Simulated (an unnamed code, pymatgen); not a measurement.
**Powder pattern of ScMo**

Space group P-6m2 (no. 187), a = 2.9205 Å, c = 4.8367 Å.

```csv
site,atom,x,y,z
1f,Mo,2/3,1/3,1/2
1a,Sc,0,0,0
```

The structure is made up (other elements in a known structure type) and was relaxed with DFT (PBEsol) in that symmetry; it need not be stable.

Predict the lines for Fe Kα (mean) X-rays, λ = 1.93735 Å, 0° to 150° (lines of intensity 0.5 or more), with isotropic B of 1.01 Å² (Mo) and 1.45 Å² (Sc).

```csv
2θ (°),d (Å),I,hkl
23.106,4.8367,25.3,001
45.038,2.5293,34.1,100
47.226,2.4183,27.4,002
51.213,2.2413,100.0,101
67.309,1.7479,19.2,102
73.859,1.6122,1.1,003
83.112,1.4603,13.7,110
87.724,1.3979,4.3,111
90.880,1.3595,17.7,103
99.987,1.2646,3.8,200
101.593,1.2501,18.7,112
104.693,1.2235,14.6,201
106.473,1.2092,3.0,004
119.625,1.1207,7.4,202
125.234,1.0909,7.8,104
127.018,1.0823,4.2,113
```

The strongest lines are 101 at 51.21°, 100 at 45.04° and 002 at 47.23°. Calculated with pymatgen: kinematic powder X-ray diffraction, neutral independent atoms without anomalous dispersion, Lorentz-polarisation factor of an unpolarised beam without monochromator.

Intensity goes as |F|² × multiplicity × Lorentz-polarisation factor, with F = Σ f exp(−B s²) × Σ exp 2πi(hx + ky + lz) over the elements, s = sin θ/λ (f in electrons):

| hkl | s (Å⁻¹) | Mo: f·T × phase sum | Sc: f·T × phase sum | abs F | m | LP | I |
| --- | --- | --- | --- | --- | --- | --- | --- |
| 101 | 0.223 | 30.42 × (0.50+0.87i) | 13.44 × (1.00) | 38.9 | 12 | 8.3 | 100.0 |
| 002 | 0.207 | 31.46 × (1.00) | 14.03 × (1.00) | 45.5 | 2 | 9.9 | 27.4 |
| 200 | 0.395 | 21.24 × (-0.50+0.87i) | 8.30 × (1.00) | 18.5 | 6 | 2.7 | 3.7 |

For 101, |F| is 89 % of what all atoms in phase would give; for 200 it is 63 %.

Give the powder pattern for neutrons of λ = 1.494 Å, 2θ from 10° to 120° (all lines; isotropic B of 0.91 Å² (Mo) and 1.21 Å² (Sc)).

| 2θ (°) | d (Å) | I | hkl |
| --- | --- | --- | --- |
| 17.769 | 4.8367 | 8.9 | 001 |
| 34.356 | 2.5293 | 26.1 | 100 |
| 35.985 | 2.4183 | 25.4 | 002 |
| 38.937 | 2.2413 | 100.0 | 101 |
| 50.601 | 1.7479 | 23.8 | 102 |
| 55.205 | 1.6122 | 0.8 | 003 |
| 61.534 | 1.4603 | 26.0 | 110 |
| 64.600 | 1.3979 | 3.6 | 111 |
| 66.660 | 1.3595 | 34.3 | 103 |
| 72.411 | 1.2646 | 5.8 | 200 |
| 73.393 | 1.2501 | 37.2 | 112 |
| 75.257 | 1.2235 | 27.3 | 201 |
| 76.309 | 1.2092 | 5.8 | 004 |
| 83.606 | 1.1207 | 8.9 | 202 |
| 86.432 | 1.0909 | 8.4 | 104 |
| 87.290 | 1.0823 | 1.9 | 113 |
| 97.306 | 0.9950 | 17.9 | 203 |
| 101.109 | 0.9673 | 0.2 | 005 |
| 102.778 | 0.9560 | 6.5 | 210 |
| 105.598 | 0.9378 | 32.4 | 211 |
| 106.659 | 0.9313 | 20.9 | 114 |
| 111.538 | 0.9035 | 15.4 | 105 |
| 114.331 | 0.8890 | 11.7 | 212 |
| 117.460 | 0.8740 | 5.8 | 204 |

The strongest lines are 101 at 38.94°, 112 at 73.39° and 103 at 66.66°. These are simulated lines (pymatgen; kinematic powder neutron diffraction, constant wavelength, bound coherent scattering lengths of natural elements, Lorentz factor 1/(sin² θ cos θ), nuclear scattering alone).

Intensity goes as |F|² × multiplicity × Lorentz factor, with F = Σ b exp(−B s²) × Σ exp 2πi(hx + ky + lz) over the elements, s = sin θ/λ (b in fm):

| hkl | s (Å⁻¹) | Mo: b·T × phase sum | Sc: b·T × phase sum | abs F | m | L | I |
| --- | --- | --- | --- | --- | --- | --- | --- |
| 101 | 0.223 | 6.42 × (0.50+0.87i) | 11.57 × (1.00) | 15.8 | 12 | 9.5 | 100.0 |
| 202 | 0.446 | 5.60 × (-0.50+0.87i) | 9.66 × (1.00) | 8.4 | 12 | 3.0 | 8.9 |
| 201 | 0.409 | 5.77 × (0.50-0.87i) | 10.04 × (1.00) | 13.9 | 12 | 3.4 | 27.3 |

For 101, |F| is 88 % of what all atoms in phase would give; for 202 it is 55 %.

Scattering powers: Mo Z = 42, b = 6.715 fm and Sc Z = 21, b = 12.29 fm.

Measured cost of the runs behind these results (ScMo), all on 4 threads of Arm Neoverse V2, shared host:

| program | run | level | atoms | k-mesh | cutoff | wall time |
| --- | --- | --- | --- | --- | --- | --- |
| pymatgen | X-ray powder pattern | – | – | – | – | 1 s |
| pymatgen | neutron powder pattern | – | – | – | – | 1 s |
| unnamed code | cell relaxation | PBEsol | 2 | 10×10×6 | 420 eV | 4.5 s |

[Logs are printed without paths, hosts, clocks, repeated set-up lines and the standing remarks that a program may print on its own settings, such as how far it seeks lower states.]

[A formula made up here can match a known compound.]
